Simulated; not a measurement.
# Scatterers in a linear Ru-Rb chain, part 4 of 4

Aim: how strongly do single defects scatter electrons in this chain?

DFT PBE, plane waves, PAW; relaxation of a chain's period (the session's first sound run).

So far, conductance of the junction (G₀): step 5 (transmission, 13 atoms, defect F placed at the side, bridge …) 0.00487.

## Step 6: Transmission, 12 atoms, defect one atom moved sideways, not relaxed

Level of this step: DFT PBE, plane waves, PAW; transmission of a junction in a chain.

System of this step: linear Ru-Rb chain, one atom moved sideways, not relaxed. The cell holds 12 atoms: 6 Ru and 6 Rb. Its edges and angles: a = 7.500 Å, b = 7.500 Å, c = 40.173 Å, α = 90.0°, β = 90.0°, γ = 90.0°. Vacuum lies along a and b. The structure's axis is c.

The transmission is computed for this geometry in the same way.

input.yaml reads:

```yaml
crystal:
  lattice:
    - [7.5, 0.0, 0.0]
    - [0.0, 7.5, 0.0]
    - [0.0, 0.0, 40.1733240808]
  atoms:
    - { symbol: Ru, position: [0.5, 0.5, 0.0], spin: 2.78 }
    - { symbol: Rb, position: [0.5, 0.5, 0.083333333] }
    - { symbol: Ru, position: [0.5, 0.5, 0.166666667], spin: 2.78 }
    - { symbol: Rb, position: [0.5, 0.5, 0.25] }
    - { symbol: Ru, position: [0.5, 0.5, 0.333333333], spin: 2.78 }
    - { symbol: Rb, position: [0.5, 0.5, 0.416666667] }
    - { symbol: Ru, position: [0.66, 0.5, 0.5], spin: 2.78 }
    - { symbol: Rb, position: [0.5, 0.5, 0.583333333] }
    - { symbol: Ru, position: [0.5, 0.5, 0.666666667], spin: 2.78 }
    - { symbol: Rb, position: [0.5, 0.5, 0.75] }
    - { symbol: Ru, position: [0.5, 0.5, 0.833333333], spin: 2.78 }
    - { symbol: Rb, position: [0.5, 0.5, 0.916666667] }
magnetization:
  spin_polarized: true
kpoints:
  mp_grid: { grid: [1, 1, 3] }
scf:
  occupations: { method: fermi_dirac, width: 0.05 }
hamiltonian:
  xc: pbe
output:
  transmission:
    e_range: [-2, 2]
    de: 0.035
    kmesh: [1, 1]
    reduced_basis: true
    leads: [[10, 0]]
  dos: { projected: true, e_range: [-4, 3] }
  write_potential: true
  write_density: true
  volumetric_format: npy
```

Launch:

```sh
> dft run input.yaml --threads 4 --pin off --max-ram 8192MiB --backend cpu --events-out ev --progress --plain --runs-dir out
```

Numbers of over 12 decimals in the logs are rounded to 6 here.

What it wrote:

```text
[...]
Crystal: 12 atoms, lattice volume = 2259.749 Å³
Basis set: ecut = 420 eV, 44199 PW (Γ)
Bands: 101, of which v1, the nominal top of the filled ones, is band 75 counted from 1 (74 counted from 0)
Symmetry: 4 space group operations
[...]
k-points: 2 of 3
[...]
Starting moments: Σ|m| = 16.68 μB on 6 of 12 sites
[...]
SCF iter   1: F=—  HF=-54842.271961 eV  |F-HF|=—  |Δ(HF+E_count)|=         —  Δρ=1.14e-2 (↑4.42e-3 ↓1.14e-2)  dr2=7.30e0  dr2_m=6.79e-1  M=18.000 μB ∫|m|=18.207 μB  β_m=0.30  ethr=3.10e-3  ⟨swp⟩=11.2  Hψ=2010  notcnv=0
[...]
SCF iter  42: F=-54843.297966 eV  HF=-54843.297966 eV  |F-HF|=1.17e-8  |Δ(HF+E_count)|=   5.09e-9  Δρ=4.39e-7 (↑2.66e-7 ↓4.39e-7)  dr2=1.67e-8  dr2_m=1.10e-9  M=18.000 μB ∫|m|=18.872 μB  ethr=6.67e-11  ⟨swp⟩=11.2  Hψ=1741  notcnv=0
SCF 1 converged in 42 iterations: F = -54843.297966 eV  dr2 = 1.67e-8
[...]
transmission: 102 of 612 steps passed
transmission: 153 of 612 steps passed
[...]
transmission: 612 of 612 steps passed
Symmetry: 2 space group operations
[...]
SCF iter  16: F=-54843.328062 eV  HF=-54843.328062 eV  |F-HF|=1.50e-9  |Δ(HF+E_count)|=  5.82e-11  Δρ=6.15e-7 (↑6.15e-7 ↓5.05e-7)  dr2=3.89e-9  dr2_m=5.39e-9  M=18.000 μB ∫|m|=18.870 μB  ethr=2.49e-12  ⟨swp⟩=1.0  Hψ=1516  notcnv=0
SCF 2 converged in 16 iterations: F = -54843.328062 eV  dr2 = 3.89e-9
[...]
SCF iter   2: F=-54843.328062 eV  HF=-54843.328062 eV  |F-HF|=3.95e-9  |Δ(HF+E_count)|=   1.81e-9  Δρ=5.92e-7 (↑4.30e-7 ↓5.92e-7)  dr2=1.15e-9  dr2_m=5.08e-9  M=18.000 μB ∫|m|=18.870 μB  ethr=2.63e-12  ⟨swp⟩=8.2  Hψ=1100  notcnv=0
SCF 3 converged in 2 iterations: F = -54843.328062 eV  dr2 = 1.15e-9
transmission: 102 of 612 steps passed
transmission: 153 of 612 steps passed
[...]
transmission: 612 of 612 steps passed
[...]
at 10 of the mixer's solves, all of them in the SCFs whose states led to this one, it left a direction of its history that read negative out of its fit and stepped the other way along it
Second SCF, for the conductance: iteration 1, dr2 2.777e-3 eV
Second SCF, for the conductance: iteration 2, dr2 3.644e-4 eV
Second SCF, for the conductance: iteration 3, dr2 1.039e-4 eV
Second SCF, for the conductance: iteration 4, dr2 2.305e-5 eV
Second SCF, for the conductance: iteration 5, dr2 2.059e-5 eV
Second SCF, for the conductance: iteration 6, dr2 3.804e-6 eV
Second SCF, for the conductance: iteration 7, dr2 1.516e-6 eV
Second SCF, for the conductance: iteration 8, dr2 4.925e-7 eV
Second SCF, for the conductance: iteration 9, dr2 9.091e-8 eV
transmission: 102 of 612 steps passed
transmission: 153 of 612 steps passed
[...]
transmission: 612 of 612 steps passed
SCF converged after 2 iterations
[...]
Magnetization: 18.0000 μB (84.0000 up, 66.0000 down)
Absolute magnetization: 18.8695 μB (∫|ρ↑−ρ↓|, with the PAW one-centre terms)
[...]
Per-site moments (μB) at R_I (Å): [(2.775162, 1.380958), (-0.00705222, 1.380958), (2.774774, 1.380958), (-0.00718723, 1.380958), (2.770490, 1.380958), (-0.00649623, 1.380958), (2.867807, 1.466994), (-0.00649623, 1.380958), (2.770490, 1.380958), (-0.00718723, 1.380958), (2.774774, 1.380958), (-0.00705222, 1.380958)]
Free energy (F): -54843.328062 eV
[...]
Internal energy: -54843.294699 eV  (E = F + TS)
E sigma→0 (E₀):  -54843.311381 eV
Entropy (-TS):   -0.033364 eV (-2.780 meV/atom)
Fermi energy:    -1.162891 eV
[...]
--- Band table (eV) ---
  k-point 0 ↑: bands = [... 71 lower, -2.6579, -2.6490, -2.6472, -2.6396, -2.6387, -2.5814, -2.5637, -2.5083, ... 22 higher]
  k-point 1 ↑: bands = [... 71 lower, -2.6584, -2.6496, -2.6467, -2.6394, -2.6389, -2.5814, -2.5609, -2.5131, ... 22 higher]
  k-point 0 ↓: bands = [... 71 lower, -0.8914, -0.8883, -0.8874, -0.8791, -0.8775, -0.8760, -0.8759, -0.8415, ... 22 higher]
  k-point 1 ↓: bands = [... 71 lower, -0.8926, -0.8882, -0.8875, -0.8791, -0.8761, -0.8759, -0.8738, -0.8490, ... 22 higher]
--- Transmission ---
  basis      : 497 plane waves across, 51 finite elements along
  points     : 1, standing for a mesh of 1 x 1
[...]
crystal 0  : Rb1Ru1, at the sites [10, 0], period 6.6956 Å, over 36.83 Å; its Hamiltonian steps by up to 1.4 meV
[...]
filled         : 7.9 meV over the level at which it is neutral
    channels       : 0.000000e0 up, 0.000000e0 down
[...]
slowest decay  : 0.0809 /Å at (0.0000, 0.0000)
  junction   : crystal 0 to crystal 0, 1.67 to 35.15 Å
    transmission   : 0.000000e0 up, 0.000000e0 down
[...]
conductance    : 2.2272e11 S/m² at 300 K (2.2625e11 on every other energy)
[...]
resistance     : 1.1786e0 Ω µm² beyond half of each lead's own
```

The job ended after 25 min (4 threads of Arm Neoverse V1, shared host; peak memory 4.1 GiB; 1.5 h of CPU time).

This step gave:

```
energy at zero smearing                                         : -54843.3114 eV
total moment                                                    : 18.00 μB
absolute moment                                                 : 18.87 μB
step of the lead's Hamiltonian                                  : 1.4 meV
slowest decay in the lead at the energy nearest the Fermi level : 0.0809 Å⁻¹
conductance of the junction                                     : 0.001617 G₀
```

Table of transmission by energy, zero at the Fermi level:

| energy (eV) | spin up | spin down |
| --- | --- | --- |
| -2.000 | 0 | 0 |
| -1.895 | 0 | 0 |
| -1.790 | 0 | 0 |
| -1.685 | 0 | 0 |
| -1.615 | 0 | 0 |
| -1.510 | 0 | 0 |
| -1.405 | 0.950 | 0 |
| -1.300 | 0.00201 | 0 |
| -1.195 | 0.495 | 0 |
| -1.090 | 0.764 | 0 |
| -0.985 | 0.874 | 0.0671 |
| -0.915 | 0.905 | 0.323 |
| -0.880 | 0.906 | 0.432 |
| -0.810 | 0 | 0.615 |
| -0.705 | 0 | 0.809 |
| -0.600 | 0 | 0.965 |
| -0.495 | 0 | 0.971 |
| -0.425 | 0 | 1.000 |
| -0.390 | 0 | 0.951 |
| -0.285 | 0 | 0.879 |
| -0.215 | 0 | 0.946 |
| -0.180 | 0 | 0.948 |
| -0.110 | 0 | 0 |
| -0.005 | 0 | 0 |
| 0.100 | 0 | 0 |
| 0.205 | 0 | 1.6e-4 |
| 0.310 | 0 | 0.172 |
| 0.415 | 0 | 0 |
| 0.485 | 0 | 0 |
| 0.590 | 0 | 0 |
| 0.695 | 0 | 0 |
| 0.800 | 0 | 0 |
| 0.905 | 0 | 0 |
| 1.010 | 0.978 | 0.897 |
| 1.115 | 0.991 | 0.965 |
| 1.185 | 0.995 | 0.978 |
| 1.290 | 0.998 | 0.988 |
| 1.395 | 0.999 | 0.994 |
| 1.500 | 1.000 | 0.997 |
| 1.605 | 0.999 | 0.999 |
| 1.710 | 0.996 | 1.000 |
| 1.815 | 0.987 | 1.000 |
| 1.885 | 0.974 | 0.998 |

The open channels of the lead by energy, zero at the Fermi level:

| energy (eV) | spin up | spin down |
| --- | --- | --- |
| -1.615 | 0 | 0 |
| -1.405 | 1 | 0 |
| -1.195 | 1 | 0 |
| -0.985 | 1 | 1 |
| -0.810 | 0 | 1 |
| -0.600 | 0 | 3 |
| -0.390 | 0 | 1 |
| -0.215 | 0 | 1 |
| -0.005 | 0 | 0 |
| 0.205 | 0 | 1 |
| 0.415 | 0 | 0 |
| 0.590 | 0 | 0 |
| 0.800 | 0 | 0 |
| 1.010 | 1 | 1 |
| 1.185 | 1 | 1 |
| 1.395 | 1 | 1 |
| 1.605 | 1 | 1 |
| 1.815 | 1 | 1 |

Projected DOS an atom over height of the atomic layer and energy from the Fermi level. Layers: Ru Rb Ru Rb Ru Rb Ru Rb Ru Rb Ru Rb (hydrogen named only where alone); broadened by a Gaussian of 0.15 eV, since few k-points sample the long cell.

Ten even steps from '_' (0.00 states/eV) to '@' (6.78 states/eV), each cell a mean:
```
__..__..__..__..__..__..
__..__..__..__..__..__..
________________________
..__..__..__++__..__..__
%%__%%__%%__@@__%%__%%__
**__**__**__::__**__**__
..__..__..__--__..__..__
**__++__++__##__++__++__
**__**__##__==__##__**__
--__--__--__::__--__--__
::__::__::__--__::__::__
**__**__**__##__**__**__
++__++__++__::__++__++__
::__::__::__--__::__::__
**__**__**__@@__**__**__
##__##__##__--__##__##__
..__..__..______..__..__
________________________
________________________
________________________
________________________
________________________
```
Columns: height of the atomic layer (Å) from 0 to 36.8; rows upwards: energy from the Fermi level (eV) from -3.98 to 1.47.

Site moment by atom:

| atom | site moment (μB) |
| --- | --- |
| Ru1 | 2.78 |
| Rb2 | -0.01 |
| Ru3 | 2.77 |
| Rb4 | -0.01 |
| Ru5 | 2.77 |
| Rb6 | -0.01 |
| Ru7 | 2.87 |
| Rb8 | -0.01 |
| Ru9 | 2.77 |
| Rb10 | -0.01 |
| Ru11 | 2.77 |
| Rb12 | -0.01 |

The conductance is 0.00162 G₀, with 0 spin-up and 0 spin-down channels open in the lead; the transmission at the nearest energy alone would give 0 G₀, so T(E) varies within the thermal window. The lead's Hamiltonian steps by 1.4 meV, which the program lets pass, though it counts in the error estimate. The largest term of the program's error estimate is 35 %.

## Step 7: Relaxation of the scattering region, 12 atoms

This step: DFT PBE, plane waves, PAW; relaxation of a junction in a chain, ends held.

System of this step: linear Ru-Rb chain, one Ru replaced by N. The cell holds 12 atoms: 5 Ru, 6 Rb and 1 N. Its edges and angles: a = 7.500 Å, b = 7.500 Å, c = 38.823 Å, α = 90.0°, β = 90.0°, γ = 90.0°. Vacuum lies along a and b. The structure's axis is c.

0 atom at the defect is free to relax, while 12 are held, a defect atom among them, so that the ends still repeat as a lead.

input.yaml reads:

```yaml
crystal:
  lattice:
    - [7.5, 0.0, 0.0]
    - [0.0, 7.5, 0.0]
    - [0.0, 0.0, 38.8233240808]
  atoms:
    - { symbol: Ru, position: [0.5, 0.5, 0.0], spin: 2.78 }
    - { symbol: Rb, position: [0.5, 0.5, 0.086231076] }
    - { symbol: Ru, position: [0.5, 0.5, 0.172462152], spin: 2.78 }
    - { symbol: Rb, position: [0.5, 0.5, 0.258693228] }
    - { symbol: Ru, position: [0.5, 0.5, 0.344924304], spin: 2.78 }
    - { symbol: Rb, position: [0.5, 0.5, 0.43115538] }
    - { symbol: "N", position: [0.5, 0.5, 0.5] }
    - { symbol: Rb, position: [0.5, 0.5, 0.56884462] }
    - { symbol: Ru, position: [0.5, 0.5, 0.655075696], spin: 2.78 }
    - { symbol: Rb, position: [0.5, 0.5, 0.741306772] }
    - { symbol: Ru, position: [0.5, 0.5, 0.827537848], spin: 2.78 }
    - { symbol: Rb, position: [0.5, 0.5, 0.913768924] }
magnetization:
  spin_polarized: true
kpoints:
  mp_grid: { grid: [1, 1, 2] }
scf:
  occupations: { method: fermi_dirac, width: 0.05 }
hamiltonian:
  xc: pbe
relax:
  constraints: [{ sites: [0, 1, 2, 3, 4, 5, 6, 7, 8, 9, 10, 11] }]
  f_tol: 0.03
  max_steps: 40
```

What it wrote:

```text
Error: invalid value for `relax.constraints`: every degree of freedom is frozen — there is nothing to relax (a `cell:` block would make this a fixed-fractional-coordinate cell relaxation)
```

The job ended after 0.06 s (4 threads; peak memory 0.084 GiB).

The input was rejected at the start.

The program's message: “Error: invalid value for `relax.constraints`: every degree of freedom is frozen — there is nothing to relax (a `cell:` block would make this a fixed-fractional-coordinate cell relaxation)”

## Step 8: A varied input

This step: DFT PBE, plane waves, PAW; transmission of a junction in a chain; changed: output.transmission.leads = [[0, 16]], scf.max_iter = 100.

System of this step: linear Ru-Rb chain, F placed at the side, bridge site. The cell holds 13 atoms: 6 Ru, 6 Rb and 1 F. Cell: a = 7.500 Å, b = 7.500 Å, c = 40.173 Å, α = 90.0°, β = 90.0°, γ = 90.0°. Regions: held atoms, 12 atoms (6 Ru and 6 Rb); free atoms, 1 atom (1 F). Vacuum lies along a and b. The structure's axis is c.

The input of the transmission run (F placed at the side, bridge site) is made doubtful on purpose. The ELF is not written this time.

input.yaml reads:

```yaml
crystal:
  lattice:
    - [7.5, 0.0, 0.0]
    - [0.0, 7.5, 0.0]
    - [0.0, 0.0, 40.1733240808]
  atoms:
    - { symbol: Ru, position: [0.5, 0.5, 0.0], spin: 2.78 }
    - { symbol: Rb, position: [0.5, 0.5, 0.083333333] }
    - { symbol: Ru, position: [0.5, 0.5, 0.166666667], spin: 2.78 }
    - { symbol: Rb, position: [0.5, 0.5, 0.25] }
    - { symbol: Ru, position: [0.5, 0.5, 0.333333333], spin: 2.78 }
    - { symbol: Rb, position: [0.5, 0.5, 0.416666667] }
    - { symbol: Ru, position: [0.5, 0.5, 0.5], spin: 2.78 }
    - { symbol: Rb, position: [0.5, 0.5, 0.583333333] }
    - { symbol: Ru, position: [0.5, 0.5, 0.666666667], spin: 2.78 }
    - { symbol: Rb, position: [0.5, 0.5, 0.75] }
    - { symbol: Ru, position: [0.5, 0.5, 0.833333333], spin: 2.78 }
    - { symbol: Rb, position: [0.5, 0.5, 0.916666667] }
    - { symbol: F, position: [0.5, 0.7114410609, 0.5308005162], spin: 0.17 }
magnetization:
  spin_polarized: true
kpoints:
  mp_grid: { grid: [1, 1, 3] }
scf:
  occupations: { method: fermi_dirac, width: 0.05 }
  max_iter: 100
hamiltonian:
  xc: pbe
output:
  transmission:
    e_range: [-2, 2]
    de: 0.035
    kmesh: [1, 1]
    reduced_basis: true
    leads: [[0, 16]]
  dos: { projected: true, e_range: [-4, 3] }
  write_potential: true
  write_density: true
  volumetric_format: npy
```

What it wrote:

```text
Error: inconsistent input (output.transmission.leads, crystal): the lead [0, 16] names a site that the cell does not have: it has 13, counted from 0.
List the leads and leave barriers out. Name each by two sites of one ion a step apart, counted from 0. A search, which can't tell a lead from a barrier or a film with its gap, finds:
  [11, 1]  Ru1Rb1, period 6.6956 Å from a height of 38.50 Å
```

It took 0.06 s on 4 threads; peak memory 0.083 GiB.

The program refused the input before any cycle.

The program's message: “Error: inconsistent input (output.transmission.leads, crystal): the lead [0, 16] names a site that the cell does not have: it has 13, counted from 0.”

The change that led to it: output.transmission.leads = [[0, 16]].

## Step 9: Outcome

```json
{
  "conductance of the perfect wire": "0.00275 G₀",
  "conductance, F placed at the side, bridge site": "0.00487 G₀ (one error term of 270 %, so a rough value at best)",
  "conductance, one atom moved sideways, not relaxed": "0.00162 G₀"
}
```

**Reading.** Summed over the computed window, 34 % of the lead's open channels pass the defect; the conductance at 300 K is 0.00487 G₀. A plain interpolation of the computed T(E) gives 0.00673 G₀ for that run; the program's 0.00487 G₀ comes from its own average, which also places band edges between the computed energies. A plain interpolation of the computed T(E) gives 0.00187 G₀ for that run; the program's 0.00162 G₀ comes from its own average, which also places band edges between the computed energies. Transport is coherent and elastic here: the atoms are frozen, so scattering by vibrations plays no part. In 2 junction runs the lead taken from the cell conducts 0.00219 G₀ to 0.0117 G₀ against 0.00275 G₀ for the perfect chain's own run, a sign of another magnetic state or a shifted level there. Adsorbates are named by the site where they were placed; the distances after each relaxation show where they ended. No search over magnetic orders was made; another may lie lower. In 1 run the program finds the step of the lead's Hamiltonian too large, so longer leads may change the transmission. One term of the program's error estimate for a conductance, of a junction or of the perfect wire, reaches 270 % in this session. The adsorbed F moved by 0.9 Å in the relaxation, so the site named is where it was put. The second SCF at the leads' temperature was given up in a run, so its level rests on the typed smearing.

[Logs are printed without paths, hosts, clocks, repeated set-up lines and the standing remarks that a program may print on its own settings, such as how far it seeks lower states.]

[Hosts, paths, dates, database ids (printed as entryN), source tags and the programs' standing remarks are cut or masked in the printed files.]
